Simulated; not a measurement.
# Phonon-limited resistivity of LaS (Fm-3m), part 2 of 4

The plan: relax LaS (Fm-3m), check its phonons, and, if the lattice is stable, compute its Eliashberg function and ρ(T).

DFT PBEsol, scalar-relativistic, plane waves, PAW.

So far. Step 2 (Relaxing cell and atoms): The largest force is now zero by symmetry and the largest stress component 0.0031 GPa, small enough for phonons. The relaxed cell has a = 5.806 Å (conventional setting).

### Step 3. Phonons: q 2×2×2, k 6×6×6

Couplings are defined for a stable lattice alone, so phonons come first.

The input, input.yaml:

```yaml
crystal:
  lattice:
    - [0.0, 2.9028275455, 2.9028275455]
    - [2.9028275455, 0.0, 2.9028275455]
    - [2.9028275455, 2.9028275455, 0.0]
  atoms:
    - { symbol: La, position: [0.0, 0.0, 0.0] }
    - { symbol: S, position: [0.5, 0.5, 0.5] }
kpoints:
  mp_grid: { grid: [6, 6, 6] }
hamiltonian:
  xc: pbesol
scf:
  occupations: { method: methfessel_paxton, width: 0.2 }
output:
  eigenvalues: true
phonons:
  method: dfpt
  qmesh: [2, 2, 2]
  temperatures: { t_max: 1000, t_step: 50 }
  qpath:
    path:
      - [[0.0, 0.0, 0.0], [0.5, 0.0, 0.5], [0.625, 0.25, 0.625]]
      - [[0.375, 0.375, 0.75], [0.0, 0.0, 0.0], [0.5, 0.5, 0.5], [0.5, 0.25, 0.75], [0.5, 0.0, 0.5]]
    npoints: 10
```

Launch:

```console
$ dft run input.yaml --threads 4 --pin off --max-ram 10240MiB --backend cpu --events-out ev --progress --plain --runs-dir out
```

Numbers of over 12 decimals in the logs are rounded to 6 here.

Output:

```text
[...]
Crystal: 2 atoms, lattice volume = 48.921 Å³
Basis set: ecut = 420 eV, 941 PW (Γ), exchange–correlation on 60×60×60 points (8 copies of the dense FFT grid, shifted against one another)
Bands: 13, of which v1, the nominal top of the filled ones, is band 9 counted from 1 (8 counted from 0)
Symmetry: 48 space group operations
k-points: 16 of 216
[...]
SCF iter   1: F=—  HF=-7050.684832 eV  |F-HF|=—  |Δ(HF+E_count)|=         —  Δρ=3.72e-3  dr2=1.08e-2  ethr=1.77e-3  ⟨swp⟩=5.0  Hψ=2279  notcnv=0
automatic band count: the SCF goes on with 17 bands, as 13 were too few: they end inside the smearing window of the response
[...]
SCF iter   2: F=—  HF=-7050.680509 eV  |F-HF|=—  |Δ(HF+E_count)|=   4.32e-3  S|Δr|=    0.00e0  Δρ=1.37e-3  dr2=1.10e-3  ethr=6.34e-5  ⟨swp⟩=2.1  Hψ=477  notcnv=0
[...]
SCF iter   8: F=-7050.680301 eV  HF=-7050.680301 eV  |F-HF|=4.55e-12  |Δ(HF+E_count)|=  1.46e-11  S|Δr|=    0.00e0  Δρ=3.29e-8  dr2=2.83e-13  ethr=1.00e-12  ⟨swp⟩=8.1  Hψ=1221  notcnv=0
SCF 1 converged in 8 iterations: F = -7050.680301 eV  dr2 = 2.83e-13
[...]
phonons: the bands overlap, so this run is a metal and interpolates without the dipole-dipole term. If the crystal is really an insulator or semiconductor, its LO-TO splitting is missing
NSCF: frozen V_eff on 16 k-points
[...]
DFPT response loops at q = (0, 0, 0) (fractional): preconditioner auto → Kerker (q_TF=auto, 2.288 Å⁻¹) (partly filled bands, converged f_vac=0.000); β = 1.00, the filter's whole step (`scf.mixing.beta` (0.50) is not read by the response loops under this deck's `scf.mixing.preconditioner`; to damp them name `kerker` or `kerker_dos`, under which they read `scf.mixing.beta`, and type it under 1.00, their step now; both keys bind the ground state too); Broyden in place of MSR1
[...]
SCF converged after 8 iterations
Stability not checked: this state was not tested for a lower state beside it, because cold or Methfessel-Paxton smearing, or corrected tetrahedra, fill the levels in a way that the test cannot read (fill_not_monotonic; see scf.lower_state_search)
Free energy (F): -7050.680301 eV
[...]
Internal energy: -7050.677790 eV  (E = F + TS)
E sigma→0 (E₀):  -7050.679673 eV
Entropy (-TS):   -0.002511 eV (-1.255 meV/atom)
Fermi energy:    12.012089 eV
[...]
--- Band table (eV; the first three rows and the last of 16) ---
  k-point 0: bands = [... 5 lower, 8.6860, 8.6860, 8.6860, 12.0778, 12.0778, 12.0778, 13.0853, 13.0853, ... 4 higher]
  k-point 1: bands = [... 5 lower, 7.8414, 8.1649, 8.1649, 12.0196, 12.4663, 12.4663, 13.5595, 13.5595, ... 4 higher]
  k-point 2: bands = [... 5 lower, 6.6096, 7.4242, 7.4242, 12.4745, 13.2090, 13.2090, 13.7975, 13.7975, ... 4 higher]
  k-point 15: bands = [... 5 lower, 7.4986, 8.2468, 8.2959, 11.2916, 13.2143, 13.7005, 13.7676, 13.7886, ... 4 higher]
--- Phonons (Γ-DFPT): 2 representative perturbations + reference (Σ response iterations 6) ---
  ASR residual: 2.808e-5 → 0.000e0 eV/Å²; symmetrization residual: 6.739e-7 eV/Å²
  ASR residual per site (eV/Å²): 2.81e-5 2.93e-6
  Γ frequencies (cm⁻¹): 0.00 0.00 0.00 268.02 268.02 268.02
--- Phonons (arbitrary-q DFPT): 3 irreducible q on the 2×2×2 mesh ---
  q = [0.0000, 0.0000, 0.0000] (star 1, of the zone-centre solve; hermiticity 1.96e-7, symmetrization 1.58e-13): -0.00 -0.00 -0.00 268.02 268.02 268.02
  q = [0.0000, 0.0000, -0.5000] (star 4, 2 solved perturbations on 68 of 216 k-point pairs; hermiticity 7.33e-15, symmetrization 1.67e-14): 111.83 113.29 113.29 251.52 251.52 266.30
  q = [0.0000, -0.5000, -0.5000] (star 3, 4 solved perturbations in 152 linear systems a pass and spin channel, the states on 46 of 216 k-point pairs; hermiticity 1.11e-7, symmetrization 2.63e-14): 87.63 87.63 105.08 250.64 254.50 254.50
  sum rule: each row above includes the acoustic sum rule's correction from the zone centre's row sums; it moved no ω² by more than (0.23 cm⁻¹)²
  mesh force constants: q→R imaginary residual 4.12e-17; ASR residual 2.808e-5 → 0.000e0 eV/Å²; symmetrization residual 8.882e-15 eV/Å²
  interpolated dispersion: 62 rows × 6 modes
  density of states and harmonic sums: on the 18×18×18 q-mesh, interpolated from the force constants of a 2×2×2 supercell (no non-analytic term)
  largest difference from the sums on the solved wave vectors: F 8.57e-2 eV, S 1.18e-4 and C_V 3.23e-5 eV/K
  zero-point energy: 0.065746 eV/cell   skipped modes (ω ≤ 0): 3   left out of the sums: 8.57e-5 of the cell's modes: C_V's classical limit lies that fraction below 3 k_B per atom; for a crystal, a wire or a layer, F and S can be off by more, and a phonons.interpolated_qmesh denser along its periods is the remedy for the sampling
```

Run time: 8.4 s. Hardware: 4 threads of Arm Neoverse V2, shared host; peak memory 0.34 GiB.

In the SCF lines HF is the Harris–Foulkes energy and dr2 the Hartree energy of the density residual, in eV; the loop may stop once dr2 is under the threshold and the program's other checks hold. Hψ counts applications of the Hamiltonian.

Numbers from this step:

- zero point energy: 0.06575 eV/cell
- share of imaginary modes in the plain interpolation between solved wavevectors: 0
- highest frequency, solved or plainly interpolated: 268.4 cm⁻¹
- Debye temperature (second moment): 361 K

Solved on the 2×2×2 mesh alone; all other wavevectors are interpolated. Phonon branches along the path, in cm⁻¹:

| point | branch 1 | branch 2 | branch 3 | branch 4 | branch 5 | branch 6 |
| --- | --- | --- | --- | --- | --- | --- |
| Γ | 0 | 0 | 0 | 268 | 268 | 268 |
| halfway | 60 | 60 | 117 | 247 | 266 | 266 |
| X | 88 | 88 | 105 | 251 | 254 | 254 |
| halfway | 93 | 94 | 103 | 252 | 253 | 254 |
| U | 98 | 106 | 106 | 249 | 254 | 257 |
| jump to K | 98 | 106 | 106 | 249 | 254 | 257 |
| halfway | 62 | 102 | 102 | 252 | 260 | 268 |
| Γ | 0 | 0 | 0 | 268 | 268 | 268 |
| halfway | 79 | 79 | 81 | 260 | 260 | 267 |
| L | 112 | 113 | 113 | 252 | 252 | 266 |
| halfway | 104 | 105 | 117 | 248 | 254 | 261 |
| W | 94 | 94 | 122 | 244 | 257 | 257 |
| halfway | 89 | 102 | 105 | 250 | 254 | 256 |
| X | 88 | 88 | 105 | 251 | 254 | 254 |

The phonon branches as a text plot (rows in cm⁻¹):

```
    263 |***********       *********************************
    252 |    ***  ****************            ************ ******
    240 |       **          ***                         ****
    229 |
    218 |
    207 |
    196 |
    185 |
    173 |
    162 |
    151 |
    140 |
    129 |
    117 |      *****       *****                 ************
    106 |    **     *******     *              *********     ****
     95 |              *****                 **         ********
     84 |   *     *****     ***  *          *                 ***
     73 |       **             *  **       *
     62 |  *   *                *          *
     50 |    **                  *  *     *
     39 |   *                     **     *
     28 | **                        **
     17 | *                          *  *
      6 |*                            **
         Γ           X  U|K            Γ         L        W     X
```

Lowest modes at the softest wavevector of the mesh. Modes at q = (0.500, 0.500, 0.000), with each element's share of the kinetic energy:

| mode | frequency (cm⁻¹) | La % | S % |
| --- | --- | --- | --- |
| 1 | 87.6 | 86 | 14 |
| 2 | 87.6 | 86 | 14 |
| 3 | 105.1 | 89 | 11 |
| 4 | 250.6 | 11 | 89 |
| 5 | 254.5 | 14 | 86 |
| 6 | 254.5 | 14 | 86 |

Displacements in mode 1 (87.6 cm⁻¹), the largest set to 1, in the home cell:
```
La1  0.00  1.00  0.00
S2   0.00 -0.84  0.00
```

Displacements in mode 4 (250.6 cm⁻¹), the largest set to 1, in the home cell:
```
La1  0.00  0.00  0.17
S2   0.00  0.00 -1.00
```

Among the solved wavevectors the lowest mode, translations apart, is 87.6 cm⁻¹, so these are real on this k mesh.

### Step 4. Coupling and resistivity: q 2×2×2, k 6×6×6, scattering 8×8×8

A first run on coarse meshes.

input.yaml, as its differences from that of step 3:

```diff
@@ -25 +25,6 @@
     npoints: 10
+  electrical_resistivity:
+    mesh: [8, 8, 8]
+    temperatures: [20.0, 50.0, 77.0, 100.0, 150.0, 200.0, 300.0, 400.0, 600.0, 800.0]
+  superconductivity: { mesh: [8, 8, 8], eliashberg_equations: false }
+  electron_occupations: "off"
```

Output:

```text
[...]
Crystal: 2 atoms, lattice volume = 48.921 Å³
Basis set: ecut = 420 eV, 941 PW (Γ), exchange–correlation on 60×60×60 points (8 copies of the dense FFT grid, shifted against one another)
Bands: 13, of which v1, the nominal top of the filled ones, is band 9 counted from 1 (8 counted from 0)
Symmetry: 48 space group operations
k-points: 16 of 216
[...]
SCF iter   1: F=—  HF=-7050.684832 eV  |F-HF|=—  |Δ(HF+E_count)|=         —  Δρ=3.72e-3  dr2=1.08e-2  ethr=1.77e-3  ⟨swp⟩=5.0  Hψ=2279  notcnv=0
[...]
SCF iter   8: F=-7050.680301 eV  HF=-7050.680301 eV  |F-HF|=4.55e-12  |Δ(HF+E_count)|=  1.46e-11  S|Δr|=    0.00e0  Δρ=3.29e-8  dr2=2.83e-13  ethr=1.00e-12  ⟨swp⟩=8.1  Hψ=1221  notcnv=0
SCF 1 converged in 8 iterations: F = -7050.680301 eV  dr2 = 2.83e-13
[...]
Bands: 17, of which v1, the nominal top of the filled ones, is band 9 counted from 1 (8 counted from 0)
SCF iter   1: F=—  HF=-7050.684832 eV  |F-HF|=—  |Δ(HF+E_count)|=         —  Δρ=3.72e-3  dr2=1.08e-2  ethr=1.77e-3  ⟨swp⟩=5.0  Hψ=1250  notcnv=0
[...]
SCF iter   8: F=-7050.680301 eV  HF=-7050.680301 eV  |F-HF|=1.82e-12  |Δ(HF+E_count)|=  1.46e-11  S|Δr|=    0.00e0  Δρ=3.29e-8  dr2=3.03e-13  ethr=1.00e-12  ⟨swp⟩=2.0  Hψ=473  notcnv=0
SCF 2 converged in 8 iterations: F = -7050.680301 eV  dr2 = 3.03e-13
[...]
SCF converged after 8 iterations
[...]
Free energy (F): -7050.680301 eV
[...]
Internal energy: -7050.677790 eV  (E = F + TS)
E sigma→0 (E₀):  -7050.679673 eV
Entropy (-TS):   -0.002511 eV (-1.255 meV/atom)
Fermi energy:    12.012089 eV
[...]
--- Band table (eV; the first three rows and the last of 16) ---
  k-point 0: bands = [... 5 lower, 8.6860, 8.6860, 8.6860, 12.0778, 12.0778, 12.0778, 13.0853, 13.0853, ... 4 higher]
  k-point 1: bands = [... 5 lower, 7.8414, 8.1649, 8.1649, 12.0196, 12.4663, 12.4663, 13.5595, 13.5595, ... 4 higher]
  k-point 2: bands = [... 5 lower, 6.6096, 7.4242, 7.4242, 12.4745, 13.2090, 13.2090, 13.7975, 13.7975, ... 4 higher]
  k-point 15: bands = [... 5 lower, 7.4986, 8.2468, 8.2959, 11.2916, 13.2143, 13.7005, 13.7676, 13.7886, ... 4 higher]
[...]
ASR residual: 2.429e-5 → 0.000e0 eV/Å²; symmetrization residual: 4.665e-9 eV/Å²
  ASR residual per site (eV/Å²): 2.43e-5 1.10e-6
  Γ frequencies (cm⁻¹): 0.00 0.00 0.00 268.02 268.02 268.02
--- Phonons (arbitrary-q DFPT): 3 irreducible q on the 2×2×2 mesh ---
[...]
interpolated dispersion: 62 rows × 6 modes
[...]
--- Electrical resistivity: potentials and phonons of a 2×2×2 supercell ---
  scattering by harmonic phonons alone, with no dipole-dipole term; scattering by other electrons, impurities, surfaces and spin disorder is left out, and so is spin–orbit coupling
  the resistivity is that of a variational response, whose dependence on the energy is improved iteratively
  at the Fermi level of each mesh (of a tensor a third of its trace):
           mesh   spin    states/(eV spin)  plasma energy (eV)         λ      λ_tr    ħω_log (meV)
          8×8×8                     0.6610              5.4923    0.3984    0.4543          15.883
          4×4×4                     0.5923              5.4781    0.3303    0.3939          15.725
  resistivity on the deck's mesh, µΩ·cm:
     T (K)       trace/3  mesh converged            xx            yy            zz    lowest order   relaxation time
     20.00     1.6665e-2              no     1.6665e-2     1.6665e-2     1.6665e-2       3.5268e-2         1.8755e-2
     50.00     8.9622e-1              no     8.9622e-1     8.9622e-1     8.9622e-1        1.1369e0         8.5588e-1
     77.00      2.4933e0              no      2.4933e0      2.4933e0      2.4933e0        2.7327e0          2.2746e0
    100.00      3.9677e0              no      3.9677e0      3.9677e0      3.9677e0        4.1786e0          3.5915e0
    150.00      7.1076e0              no      7.1076e0      7.1076e0      7.1076e0        7.2776e0          6.4245e0
    200.00      1.0028e1              no      1.0028e1      1.0028e1      1.0028e1        1.0216e1          9.0663e0
    300.00      1.5420e1              no      1.5420e1      1.5420e1      1.5420e1        1.5741e1          1.3926e1
    400.00      2.0537e1             yes      2.0537e1      2.0537e1      2.0537e1        2.1027e1          1.8528e1
    600.00      3.0460e1              no      3.0460e1      3.0460e1      3.0460e1        3.1281e1          2.7441e1
    800.00      4.0162e1              no      4.0162e1      4.0162e1      4.0162e1        4.1306e1          3.6151e1
  mean free path at 20 K (of a tensor a third of its trace): 9498 nm by what each carries, 7701 by the Fermi surface alone
  Hall coefficient in a weak field at 20 K (a third of the trace): -3.128e-10 m³/C (as a tensor it moves by 7.9 % between the two finest meshes); by each state's relaxation time: -3.281e-10 m³/C; by a constant relaxation time: -2.632e-10 m³/C
[...]
the resistivity times a path that all electrons share, by the Fermi surface of the deck's mesh alone (a third of the trace): 1.283e-15 Ω·m²
  not converged in the mesh (λ; λ_tr; the resistivity at 20 K by 24.39 %; the resistivity at 50 K by 10.42 %; the resistivity at 77 K by 9.10 %; the resistivity at 100 K by 8.43 %; the resistivity at 150 K by 6.87 %; the resistivity at 200 K by 5.15 %; the resistivity at 300 K by 2.17 %; the resistivity at 600 K by 2.97 %; the resistivity at 800 K by 4.64 %): between neighbouring meshes, the two finest first, λ moves [...]
  vibrations of 8 cells: unjudged by the run; compare a larger repeat
  the changes of the potential over all sites missed a rigid shift's by 0.00 % (the site terms' by 0.00 %)
  between the force constants' wavevectors the phonons are obtained by Fourier interpolation alone: phonons.electron_occupations is off
--- Superconductivity: potentials and phonons of a 2×2×2 supercell ---
  pairing by harmonic phonons, in the closed forms alone; spin fluctuations are left out, and so is spin–orbit coupling
           mesh         λ    ħω_log (meV)  μ* declared at (meV)
          8×8×8    0.3984          15.883               19.612
          4×4×4    0.3303          15.725               18.993
  λ by the species' shares of the modes' patterns: La 0.2844, S 0.1140
  transition temperature on the deck's mesh (K), isotropic and anisotropic, restricted to the Fermi surface (FSR) and over the full bandwidth (FBW), and the last with the density of states resolved in a narrower window:
        μ*   McMillan   Allen–Dynes      iso. FSR      iso. FBW    aniso. FSR    aniso. FBW  narrow window
      0.08      1.179         1.200             -             -             -             -              -
      0.10      0.756         0.769             -             -             -             -              -
      0.12      0.444         0.451             -             -             -             -              -
      0.13      0.326         0.331             -             -             -             -              -
      0.14      0.231         0.235             -             -             -             -              -
      0.16      0.102         0.104             -             -             -             -              -
      0.20      0.009         0.009             -             -             -             -              -
  not judged without the Eliashberg equations: between neighbouring meshes, the two finest first, λ moves by 17.11 %
  vibrations of 8 cells: unjudged by the run; compare a larger repeat
[...]
```

The job ended after 19 s (4 threads; peak memory 0.45 GiB).

This step gave:

```yaml
resistivity_at_300_k: 15.42 μΩ cm
coupling_constant_lambda: 0.3984
density_of_states_at_the_fermi_level: 0.661 states/eV a spin and cell
log_mean_phonon_energy_omega_log: 15.88 meV
transport_coupling_constant_lambda_tr: 0.4543, 0.4543, 0.4543 (xx, yy, zz)
drude_plasma_energy: 5.492, 5.492, 5.492 eV (xx, yy, zz)
resistivity_times_mean_free_path: 12.83, 12.83, 12.83 × 10⁻¹⁶ Ω m² (xx, yy, zz)
second_moment_phonon_energy_omega: 19.61 meV
coupling_lambda_by_branch: 0.0618, 0.0911, 0.142, 0.0319, 0.034, 0.0375 (branches by rank of frequency)
```

The Eliashberg function α²F has structure finer than the step of the table below, so its rows give means over 1 meV, whole bins alone (the curve runs from 0.13 to 33.2 meV). Peaks (meV: height): α²F 14.4: 0.850, 30.8: 0.721, 31.6: 1.19, 32.9: 0.705; α²F tr 14.4: 1.11, 30.8: 0.870, 31.6: 1.25.

The Eliashberg function α²F by phonon energy; means over each step:

| phonon energy (meV) | α²F | α²F tr |
| --- | --- | --- |
| 2 | 4.4e-5 | 0 |
| 3 | 2.4e-4 | 6.4e-5 |
| 4 | 8.6e-4 | 2.1e-4 |
| 5 | 0.00318 | 0.00101 |
| 6 | 0.00619 | 0.00238 |
| 7 | 0.0130 | 0.00595 |
| 8 | 0.0235 | 0.0132 |
| 9 | 0.0390 | 0.0267 |
| 10 | 0.0690 | 0.0551 |
| 11 | 0.150 | 0.147 |
| 12 | 0.275 | 0.322 |
| 13 | 0.431 | 0.561 |
| 14 | 0.669 | 0.882 |
| 15 | 0.181 | 0.222 |
| 16 | 0 | 0 |
| 17 | 0 | 0 |
| 18 | 0 | 0 |
| 19 | 0 | 0 |
| 20 | 0 | 0 |
| 21 | 0 | 0 |
| 22 | 0 | 0 |
| 23 | 0 | 0 |
| 24 | 0 | 0 |
| 25 | 0 | 0 |
| 26 | 0 | 0 |
| 27 | 0 | 0 |
| 28 | 0 | 0 |
| 29 | 0 | 0 |
| 30 | 0.0591 | 0.0683 |
| 31 | 0.519 | 0.611 |
| 32 | 0.664 | 0.671 |

Resistivity, by row:

| T (K) | ρ_xx (μΩ cm) | ρ_yy | ρ_zz | ρ by Ziman's lowest order, mean | ρ by relaxation times, mean | within 2 % of the coarser mesh |
| --- | --- | --- | --- | --- | --- | --- |
| 20 | 0.01667 | 0.01667 | 0.01667 | 0.03527 | 0.01875 | no |
| 50 | 0.8962 | 0.8962 | 0.8962 | 1.137 | 0.8559 | no |
| 77 | 2.493 | 2.493 | 2.493 | 2.733 | 2.275 | no |
| 100 | 3.968 | 3.968 | 3.968 | 4.179 | 3.591 | no |
| 150 | 7.108 | 7.108 | 7.108 | 7.278 | 6.425 | no |
| 200 | 10.03 | 10.03 | 10.03 | 10.22 | 9.066 | no |
| 300 | 15.42 | 15.42 | 15.42 | 15.74 | 13.93 | no |
| 400 | 20.54 | 20.54 | 20.54 | 21.03 | 18.53 | yes |
| 600 | 30.46 | 30.46 | 30.46 | 31.28 | 27.44 | no |
| 800 | 40.16 | 40.16 | 40.16 | 41.31 | 36.15 | no |

By its own test the run is not converged in the mesh. λ = 0.398 and 15.4 μΩ cm at 300 K. By the run's own test λ moves by 17 % between its two finest scattering meshes.

(Continued in part 3 of 4.)

[Logs are printed without paths, hosts, clocks, repeated set-up lines and the standing remarks that a program may print on its own settings, such as how far it seeks lower states.]

[Hosts, paths, dates, database ids (printed as entryN), source tags and the programs' standing remarks are cut or masked in the printed files.]
